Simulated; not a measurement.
# The 2H-MoSSe bilayer (2H stacking) between two gates

Aim: charge, voltage and capacitance of the 2H-MoSSe bilayer (2H stacking) in a field-effect set-up.

Method: plane-wave DFT, PBE-D3(BJ), built-in PAW.

## Step 1: Set-up

The cell holds 6 atoms: 2 Se, 2 Mo and 2 S. Cell: a = 3.250 Å, b = 3.250 Å, c = 27.836 Å, α = 90.0°, β = 90.0°, γ = 120.0°. Regions: layer 1: 2H-MoSSe, 3 atoms (1 Se, 1 Mo and 1 S); layer 2: 2H-MoSSe, 3 atoms (1 Se, 1 Mo and 1 S). Vacuum lies along c.

## Step 2: Relaxing the slab

The starting cell is a guess, so the in-plane lattice and the atoms are relaxed first, with the slab cut off from its images along the normal. The program lengthens the vector along the normal by itself, so c and the volume that it reports differ from the typed ones.

input.yaml reads:

```yaml
crystal:
  lattice:
    - [3.25, 0.0, 0.0]
    - [-1.625, 2.8145825623, 0.0]
    - [0.0, 0.0, 27.8361427565]
  atoms:
    - { symbol: Se, position: [0.3333333333, 0.6666666667, 0.3233206583] }
    - { symbol: Mo, position: [0.0, 0.0, 0.3882874707] }
    - { symbol: S, position: [0.3333333333, 0.6666666667, 0.4452151107] }
    - { symbol: Se, position: [0.0, 0.0, 0.5547848893] }
    - { symbol: Mo, position: [0.3333333333, 0.6666666667, 0.6197517018] }
    - { symbol: S, position: [0.0, 0.0, 0.6766793417] }
  periodic: [true, true, false]
kpoints:
  mp_grid: { grid: [12, 12, 1] }
hamiltonian:
  xc: pbe
  dispersion: d3bj
scf:
  occupations: { method: fermi_dirac, width: 0.05 }
  convergence: { dr2_threshold: 1.0e-09 }
relax:
  f_tol: 0.004
  max_steps: 90
  cell: {}
output:
  write_potential: true
  write_density: true
  volumetric_format: npy
```

On the command line:

```
$ dft run input.yaml --threads 8 --pin off --max-ram 12288MiB --backend cpu --events-out ev --progress --plain --runs-dir out
```

Numbers of over 12 decimals in the logs are rounded to 6 here.

Log:

```text
Warning: crystal.periodic: the lattice vector that does not repeat stood 0.000° off the slab's normal, 27.836 Å along it as the deck builds it. The run solves the slab on a vector along the normal, 43.472 Å long, with every atom where it was (on the deck's vector they left 18.00 Å outside them, and the widest stretch free of ions among them is 3.05 Å). A fractional position that the run reports is one of the run's ce [...]
Warning: relax.cell: scf.convergence.dr2_threshold = 1e-9 eV is looser than the 1.52488397385e-10 eV advised for a relaxation that steers and ends on the stress (1e-10 eV for each atom of the cell: 6, times the square of relax.cell.stress_2d_tol = 0.05 N/m over 19.8 Å (the atoms' height at the walk's start and 5 Å past either face), 2.521e-2 GPa, over a crystal's default 0.05). What an SCF threshold leaves in a stress goes as its square root, and in the free energy as the threshold itself, and one threshold admits the most on a small cell: [figures from the program's tests cut] Set scf.convergence.dr2_threshold to 1.52488397385e-10 eV or tighter. [rest of the remark cut]
crystal.periodic: the lattice vector that does not repeat stood 0.000° off the slab's normal, 27.836 Å along it as the deck builds it. The run solves the slab on a vector along the normal, 43.472 Å long, with every atom where it was (on the deck's vector they left 18.00 Å outside them, and the widest stretch free of ions among them is 3.05 Å). A fractional position that the run reports is one of the run's cell, which [...]
Engine: dft, x86_64-unknown-linux-gnu
Pseudopotentials: kind: paw
Pseudopotential: Se, paw, valence charge 16, recommended cutoff 420 eV (normal), Se.paw
Pseudopotential: Mo, paw, valence charge 14, recommended cutoff 420 eV (normal), Mo.paw
Pseudopotential: S, paw, valence charge 6, recommended cutoff 420 eV (normal), S.paw
Functional definition: PBE
  parameter kappa = 0.804
  parameter beta = 0.066725
  exchange = pbe_x(kappa = kappa, mu = beta*pi^2/3)
  correlation = pbe_c(beta = beta)
Crystal: 6 atoms, lattice volume = 397.658 Å³
Basis set: ecut = 420 eV, 7933 PW (Γ), exchange–correlation on 48×48×600 points (8 copies of the dense FFT grid, shifted against one another)
Bands: 44, of which v1, the nominal top of the filled ones, is band 36 counted from 1 (35 counted from 0)
Symmetry: 6 space group operations
Space group: P3m1 (ITA 156), of the structure as read, at distance tolerance 7.4e-5 Å
k-points: 19 of 144 (time reversal used)
Non-local potential: Se, projectors of the file, l = 0: 2, l = 1: 2, l = 2: 3, l = 3: 1
Non-local potential: Mo, projectors of the file, l = 0: 3, l = 1: 2, l = 2: 2, l = 3: 1
Non-local potential: S, projectors of the file, l = 0: 2, l = 1: 2, l = 2: 2
PAW form: soft (Blöchl's): semilocal exchange-correlation on the pseudo side does not see the compensation charge
PAW one-centre angular grid: Se, 590 points (default); XC on 64 Gauss nodes
PAW one-centre angular grid: Mo, 590 points (default); XC on 64 Gauss nodes
PAW one-centre angular grid: S, 110 points (default); XC on 64 Gauss nodes
Initial density: superposition of atomic densities (neutral atoms: chi_scale 0, normalization atom), corrected by the library's trained network
Initial wavefunctions: pseudopotential atomic-orbital guess
Functional: x = pbe(κ = 0.804, μ = 0.219515), c = pbe(β = 0.066725)
SCF iter   1: F=—  HF=-22660.999133 eV  |F-HF|=—  |Δ(HF+E_count)|=         —  Δρ=3.77e-3  dr2=3.00e-1  ethr=1.77e-3  ⟨swp⟩=15.1  Hψ=5132  notcnv=0
preconditioner: auto → Resta (q_TF=auto, 2.052 Å⁻¹)  ε∞=3.2  [insulator: Δε(μ)=0.872 eV  Ē_g=7.557 eV  σ=0.050 eV  W_gap=1.00  n_scr=28 (ndim 8)  ℏωp=11.2 eV  f_vac=0.692  D(μ)=0.00/eV (n_scr^D=0)  ε∞_Penn≈3.2  vacuum switching on, ρ_ref=4.1e-3 e/Å³]
SCF iter   2: F=—  HF=-22661.025636 eV  |F-HF|=—  |Δ(HF+E_count)|=   2.65e-2  Δρ=4.09e-3  dr2=5.87e-1  ethr=4.17e-4  ⟨swp⟩=4.2  Hψ=1683  notcnv=0  defer=32
SCF iter   3: F=—  HF=-22660.984155 eV  |F-HF|=—  |Δ(HF+E_count)|=   4.15e-2  Δρ=1.65e-3  dr2=2.20e-2  ethr=4.17e-4  ⟨swp⟩=2.7  Hψ=1247  notcnv=0  defer=27
SCF iter   4: F=—  HF=-22660.987370 eV  |F-HF|=—  |Δ(HF+E_count)|=   3.22e-3  Δρ=6.51e-4  dr2=8.29e-3  ethr=3.05e-5  ⟨swp⟩=3.5  Hψ=1826  notcnv=0  defer=23
SCF iter   5: F=—  HF=-22660.986711 eV  |F-HF|=—  |Δ(HF+E_count)|=   6.60e-4  Δρ=2.14e-4  dr2=6.76e-4  ethr=1.15e-5  ⟨swp⟩=2.6  Hψ=1093  notcnv=0  defer=23
SCF iter   6: F=—  HF=-22660.986685 eV  |F-HF|=—  |Δ(HF+E_count)|=   2.58e-5  Δρ=1.31e-4  dr2=1.22e-4  ethr=9.38e-7  ⟨swp⟩=3.5  Hψ=1543  notcnv=0  defer=23
SCF iter   7: F=—  HF=-22660.986696 eV  |F-HF|=—  |Δ(HF+E_count)|=   1.07e-5  Δρ=9.97e-5  dr2=1.74e-4  ethr=1.70e-7  ⟨swp⟩=3.1  Hψ=1651  notcnv=0  defer=23
SCF iter   8: F=—  HF=-22660.986687 eV  |F-HF|=—  |Δ(HF+E_count)|=   9.15e-6  Δρ=4.20e-5  dr2=3.11e-5  ethr=1.70e-7  ⟨swp⟩=2.1  Hψ=1049  notcnv=0  defer=23
SCF iter   9: F=—  HF=-22660.986671 eV  |F-HF|=—  |Δ(HF+E_count)|=   1.51e-5  Δρ=1.56e-5  dr2=3.42e-6  ethr=4.32e-8  ⟨swp⟩=2.3  Hψ=1139  notcnv=0  defer=23
SCF iter  10: F=—  HF=-22660.986450 eV  |F-HF|=—  |Δ(HF+E_count)|=   2.21e-4  Δρ=5.38e-6  dr2=3.86e-7  ethr=4.75e-9  ⟨swp⟩=3.2  Hψ=1406  notcnv=0  defer=23
SCF iter  11: F=—  HF=-22660.986450 eV  |F-HF|=—  |Δ(HF+E_count)|=   1.95e-9  Δρ=1.71e-6  dr2=1.34e-8  ethr=5.36e-10  ⟨swp⟩=3.3  Hψ=1400  notcnv=0  defer=23
SCF iter  12: F=—  HF=-22660.986450 eV  |F-HF|=—  |Δ(HF+E_count)|=   1.14e-8  Δρ=7.07e-7  dr2=5.63e-9  ethr=1.86e-11  ⟨swp⟩=3.4  Hψ=1848  notcnv=0  defer=23
SCF iter  13: F=-22660.986450 eV  HF=-22660.986450 eV  |F-HF|=1.67e-10  |Δ(HF+E_count)|=   1.90e-9  Δρ=2.58e-7  dr2=5.64e-10  ethr=1.39e-12  ⟨swp⟩=10.6  Hψ=7005  notcnv=0
SCF 1 converged in 13 iterations: F = -22660.986450 eV  dr2 = 5.64e-10
  greatest PAW one-centre occupation: 1.000 electrons in one spin orbital (limit 2), on the Se atom at site 3 (counted from 0), in its partial waves of l = 2
relax step   1: F+E_penalty+E_count = -22660.98645030 eV  Δ(F+E_penalty+E_count) = +0.000e0 eV  max|allowed force component| = 1.547e0 eV/Å  Δτ_max = 0.0000 Å  P = -8.341 N/m  Ω = 397.658 Å³  fix = [c, alpha, beta]  reactions: c +0.000 N/m  (13 SCF iters, accepted)
Crystal: 6 atoms, lattice volume = 392.027 Å³
Basis set: ecut = 420 eV, 7789 PW (Γ), exchange–correlation on 48×48×600 points (8 copies of the dense FFT grid, shifted against one another)
Initial density: handed on by an earlier stage of this run
Initial wavefunctions: those handed on with the density
iter 1 solved again at ethr=4.10e-4 eV; its pass at ethr=3.10e-3 eV (dr2=2.95e-1 eV) is discarded
[...]
SCF iter   6: F=—  HF=-22661.250159 eV  |F-HF|=—  |Δ(HF+E_count)|=   2.59e-5  Δρ=1.02e-4  dr2=1.22e-4  ethr=9.00e-7  ⟨swp⟩=3.9  Hψ=1728  notcnv=0  defer=26
SCF iter   7: F=—  HF=-22661.250148 eV  |F-HF|=—  |Δ(HF+E_count)|=   1.09e-5  Δρ=4.92e-5  dr2=7.64e-5  ethr=1.69e-7  ⟨swp⟩=2.9  Hψ=1309  notcnv=0  defer=26
SCF iter   8: F=—  HF=-22661.250060 eV  |F-HF|=—  |Δ(HF+E_count)|=   8.81e-5  Δρ=2.22e-5  dr2=3.71e-6  ethr=1.06e-7  ⟨swp⟩=2.8  Hψ=1219  notcnv=0  defer=26
SCF iter   9: F=—  HF=-22661.249835 eV  |F-HF|=—  |Δ(HF+E_count)|=   2.25e-4  Δρ=1.09e-5  dr2=1.15e-6  ethr=5.15e-9  ⟨swp⟩=3.3  Hψ=1487  notcnv=0  defer=26
SCF iter  10: F=—  HF=-22661.249835 eV  |F-HF|=—  |Δ(HF+E_count)|=   1.23e-7  Δρ=7.24e-6  dr2=5.23e-7  ethr=1.59e-9  ⟨swp⟩=3.0  Hψ=1317  notcnv=0  defer=26
SCF iter  11: F=—  HF=-22661.249835 eV  |F-HF|=—  |Δ(HF+E_count)|=   6.71e-8  Δρ=2.90e-6  dr2=7.10e-8  ethr=7.26e-10  ⟨swp⟩=2.5  Hψ=1190  notcnv=0  defer=26
SCF iter  12: F=—  HF=-22661.249835 eV  |F-HF|=—  |Δ(HF+E_count)|=   4.21e-8  Δρ=1.16e-6  dr2=1.45e-8  ethr=9.86e-11  ⟨swp⟩=3.2  Hψ=1419  notcnv=0  defer=26
SCF iter  13: F=-22661.249835 eV  HF=-22661.249835 eV  |F-HF|=3.07e-9  |Δ(HF+E_count)|=   1.17e-8  Δρ=3.65e-7  dr2=9.65e-10  ethr=1.39e-12  ⟨swp⟩=10.9  Hψ=7239  notcnv=0
SCF 3 converged in 13 iterations: F = -22661.249835 eV  dr2 = 9.65e-10
relax step   3: F+E_penalty+E_count = -22661.24983480 eV  Δ(F+E_penalty+E_count) = -2.634e-1 eV  max|allowed force component| = 3.189e-1 eV/Å  Δτ_max = 0.0944 Å  P = -1.308 N/m  Ω = 389.292 Å³  energy of the carried Pulay correction = +2.765e-4 eV  fix = [c, alpha, beta]  reactions: c -0.000 N/m  (13 SCF iters, accepted)
[...]
relax step   4: F+E_penalty+E_count = -22661.26500941 eV  Δ(F+E_penalty+E_count) = -1.517e-2 eV  max|allowed force component| = 4.625e-2 eV/Å  Δτ_max = 0.0964 Å  P = +0.083 N/m  Ω = 389.091 Å³  energy of the carried Pulay correction = +2.832e-4 eV  fix = [c, alpha, beta]  reactions: c +0.000 N/m  (13 SCF iters, accepted)
[...]
relax step   5: F+E_penalty+E_count = -22661.26524076 eV  Δ(F+E_penalty+E_count) = -2.314e-4 eV  max|allowed force component| = 1.241e-2 eV/Å  Δτ_max = 0.0089 Å  P = +0.013 N/m  Ω = 389.048 Å³  energy of the carried Pulay correction = +2.846e-4 eV  fix = [c, alpha, beta]  reactions: c +0.000 N/m  (9 SCF iters, accepted)
[...]
relax step   6: F+E_penalty+E_count = -22661.26525219 eV  Δ(F+E_penalty+E_count) = -1.143e-5 eV  max|allowed force component| = 2.705e-3 eV/Å  Δτ_max = 0.0022 Å  P = -0.012 N/m  Ω = 389.020 Å³  energy of the carried Pulay correction = +2.856e-4 eV  fix = [c, alpha, beta]  reactions: c -0.000 N/m  (8 SCF iters, accepted)
Initial wavefunctions: pseudopotential atomic-orbital guess (no wavefunctions were taken with the density)
iter 1 solved again at ethr=1.65e-7 eV; its pass at ethr=3.10e-3 eV (dr2=1.19e-4 eV) is discarded
SCF iter   1: F=—  HF=-22661.265124 eV  |F-HF|=—  |Δ(HF+E_count)|=         —  Δρ=1.61e-5  dr2=1.51e-7  ethr=1.65e-7  ⟨swp⟩=6.6  Hψ=9499  notcnv=0
preconditioner: auto → Resta (q_TF=auto, 2.060 Å⁻¹)  ε∞=3.0  [insulator: Δε(μ)=0.870 eV  Ē_g=7.962 eV  σ=0.050 eV  W_gap=1.00  n_scr=28 (ndim 8)  ℏωp=11.3 eV  f_vac=0.701  D(μ)=0.00/eV (n_scr^D=0)  ε∞_Penn≈3.0  vacuum switching on, ρ_ref=4.6e-3 e/Å³]
SCF iter   2: F=—  HF=-22661.264941 eV  |F-HF|=—  |Δ(HF+E_count)|=   1.83e-4  Δρ=8.09e-6  dr2=3.87e-8  ethr=2.10e-10  ⟨swp⟩=4.7  Hψ=2471  notcnv=0
SCF iter   3: F=—  HF=-22661.264941 eV  |F-HF|=—  |Δ(HF+E_count)|=   3.31e-8  Δρ=2.13e-6  dr2=2.25e-8  ethr=5.37e-11  ⟨swp⟩=2.9  Hψ=1688  notcnv=0
SCF iter   4: F=—  HF=-22661.264941 eV  |F-HF|=—  |Δ(HF+E_count)|=  5.02e-10  Δρ=9.83e-7  dr2=8.88e-9  ethr=3.12e-11  ⟨swp⟩=3.1  Hψ=1409  notcnv=0
SCF iter   5: F=-22661.264941 eV  HF=-22661.264941 eV  |F-HF|=2.55e-10  |Δ(HF+E_count)|=  4.51e-10  Δρ=3.49e-7  dr2=6.64e-10  ethr=1.39e-12  ⟨swp⟩=15.2  Hψ=7690  notcnv=0
SCF 7 converged in 5 iterations: F = -22661.264941 eV  dr2 = 6.64e-10
relax step   7: F+E_penalty+E_count = -22661.26494095 eV  Δ(F+E_penalty+E_count) = +3.112e-4 eV  max|allowed force component| = 2.668e-3 eV/Å  Δτ_max = 0.0000 Å  P = -0.010 N/m  Ω = 389.020 Å³  fix = [c, alpha, beta]  reactions: c -0.000 N/m  stress off target by 9.53e-3 N/m on what of the cell is left free  SCF on the basis re-selected at this cell (its energy is not comparable with the rows above)  (5 SCF iters)
basis re-selected at this cell: Δ(F+E_penalty+E_count) = +3.112e-4 eV, ΔP = +0.003 N/m vs the last step (what re-selecting the basis moved, of the pressure what is left beyond the Pulay correction that the steps carried, after the strain that the cell walked since its last selection, with what the two solves' SCF thresholds leave and, on support functions, any second-order correction that the steps lacked; it is no m [...]
SCF converged after 5 iterations
Free energy (F): -22661.264941 eV
Harris-Foulkes:  -22661.264941 eV  (|F-HF|=2.55e-10)
Internal energy: -22661.264931 eV  (E = F + TS)
E sigma→0 (E₀):  -22661.264936 eV
Entropy (-TS):   -0.000010 eV (-0.002 meV/atom)
Fermi energy:    -4.749942 eV
--- Per-component energies (eV) ---
  E_band       = -2194.030796
  E_kinetic    = 1336.623483
  E_local      = -374606.747615  (includes V_loc(G=0)·N_el)
  E_nonlocal   = -848.866619
  E_hartree    = 186308.474799
  E_xc         = -771.849729
  E_vxc        = -832.334905  (∫ρ·V_xc dr)
  E_paw        = -11425.583564  (= ΣΔE_a)
  E_vpaw       = 140.348816  (= ΣTr[D̂ρ^β])
  E_aug_tail   = -0.001109  (compensation charges beyond the density's cutoff)
  E_ewald      = 177349.046910
  E_disp       = -2.361488  (pairwise vdW)
  E_smearing   = -0.000010  (= −TS)
  E_closure    = -0.000000  (closes the sum)
  Σ components = -22661.264941   (vs F -22661.264941, Δ=0.00e0)
--- Forces (eV/Å), atoms counted from 1 ---
  atom   1  Se     0.00000000    -0.00000000     0.00254088
  atom   2  Mo     0.00000000     0.00000000    -0.00141666
  atom   3  S      0.00000000    -0.00000000    -0.00159666
  atom   4  Se     0.00000000     0.00000000     0.00266778
  atom   5  Mo    -0.00000000     0.00000000    -0.00037438
  atom   6  S     -0.00000000     0.00000000    -0.00182338
  max |Σ_I F_I| component: 2.42e-6 eV/Å
--- 2D stress c σ (N/m, compression-positive) ---
       -0.009527      -0.000000       0.000000
       -0.000000      -0.009527      -0.000000
        0.000000      -0.000000      -0.000000
  P = ½ c Tr σ = -0.0095 N/m
--- Band table (eV; the first three rows and the last of 19) ---
  k-point 0: bands = [... 32 lower, -6.4415, -6.4415, -5.7624, -5.1389, -3.0799, -3.0799, -2.7218, -2.7218, ... 4 higher]
  k-point 1: bands = [... 32 lower, -6.5807, -6.4630, -5.7308, -5.2621, -3.2332, -3.0853, -3.0108, -2.7710, ... 4 higher]
  k-point 2: bands = [... 32 lower, -6.8146, -6.5516, -5.9864, -5.5848, -3.7707, -3.3217, -3.2519, -2.8892, ... 4 higher]
  k-point 18: bands = [... 32 lower, -7.9262, -7.4345, -5.9531, -5.3109, -4.2635, -3.6195, -3.2697, -2.5710, ... 4 higher]
  the weakly bound empty levels are not read free of the cell's end (no_gap_told)
--- Relaxed structure (6 steps of the walk, 5 accepted, 1 SCFs on fresh bases) ---
  F+E_penalty+E_count = -22661.26494095 eV   max|allowed force component| = 2.668e-3 eV/Å   (the final SCF, on the basis selected at the relaxed cell)
  cell:  # Å, volume = 389.0204 Å³
    - [3.214509, 0, 0]
    - [-1.607254, 2.783846, 0]
    - [0, 0, 43.472286]
  atoms:
    - { symbol: Se, position: [0.333333, 0.666667, 0.211572] }
    - { symbol: Mo, position: [-3.700743415201777e-17, -7.401486831049789e-17, 0.250896] }
    - { symbol: S, position: [0.333333, 0.666667, 0.286154] }
    - { symbol: Se, position: [-3.700743415201777e-17, -7.401486831049789e-17, 0.354525] }
    - { symbol: Mo, position: [0.333333, 0.666667, 0.393837] }
    - { symbol: S, position: [-3.700743415201777e-17, -7.401486831049789e-17, 0.429123] }
```

The job ended after 48 s (8 threads of Intel Xeon Platinum 8375C at 2.90GHz (Ice Lake), shared host; peak memory 1.3 GiB; 5.4 min of CPU time).

The steps of the relaxation:

| step | energy less that of the first step (eV) | largest force component (eV/Å) | volume (Å³) |
| --- | --- | --- | --- |
| 1 | 0.0000 | 1.5474 | 397.66 |
| 2 | 0.0185 | 2.2811 | 392.03 |
| 3 | -0.2634 | 0.3189 | 389.29 |
| 4 | -0.2786 | 0.0463 | 389.09 |
| 5 | -0.2788 | 0.0124 | 389.05 |
| 6 | -0.2788 | 0.0027 | 389.02 |
| 7* | -0.2785 | 0.0027 | 389.02 |

Relaxation steps marked * repeat the geometry before them on a plane-wave basis chosen anew for their cell, so energy and pressure can jump there. Relaxation step 2 was tried and not accepted.

Forces are held to the 6 operations that the run works with; a distortion that breaks them can't arise in this run.

| cell as run | before | after | change |
| --- | --- | --- | --- |
| a (Å) | 3.250 | 3.215 | -1.1 % |
| b (Å) | 3.250 | 3.215 | -1.1 % |

The atoms that moved most (Å, along periodic axes as changes of fractional coordinates times the final cell, across vacuum about the mean position):

| atom | dx | dy | dz | length |
| --- | --- | --- | --- | --- |
| Se1 | 0.000 | 0.000 | 0.198 | 0.198 |
| S6 | 0.000 | 0.000 | -0.181 | 0.181 |
| Mo5 | 0.000 | 0.000 | -0.131 | 0.131 |
| Mo2 | 0.000 | 0.000 | 0.099 | 0.099 |
| S3 | 0.000 | 0.000 | 0.047 | 0.047 |
| Se4 | 0.000 | 0.000 | -0.031 | 0.031 |

The relaxed structure:

```cif
data_structure
_symmetry_space_group_name_H-M 'P 1'
_symmetry_Int_Tables_number 1
_cell_length_a 3.2145
_cell_length_b 3.2145
_cell_length_c 43.4723
_cell_angle_alpha 90.000
_cell_angle_beta 90.000
_cell_angle_gamma 120.000
_cell_volume 389.02
loop_
_atom_site_label
_atom_site_type_symbol
_atom_site_fract_x
_atom_site_fract_y
_atom_site_fract_z
_atom_site_occupancy
Se1 Se 0.33333 0.66667 0.21157 1
Mo2 Mo 0.00000 0.00000 0.25090 1
S3 S 0.33333 0.66667 0.28615 1
Se4 Se 0.00000 0.00000 0.35453 1
Mo5 Mo 0.33333 0.66667 0.39384 1
S6 S 0.00000 0.00000 0.42912 1
```

The lattice constant a goes from 3.250 to 3.215 Å.

(Part 1 of 3 ends here.)

[Logs are printed without paths, hosts, clocks, repeated set-up lines and the standing remarks that a program may print on its own settings, such as how far it seeks lower states.]

[Hosts, paths, dates, database ids (printed as entryN), source tags and the programs' standing remarks are cut or masked in the printed files.]

[Maps of the electrostatic potential energy from the program leave out the sawtooth potential of an applied field or a dipole correction, so their vacuum need not be flat; planar profiles and work functions include it.]
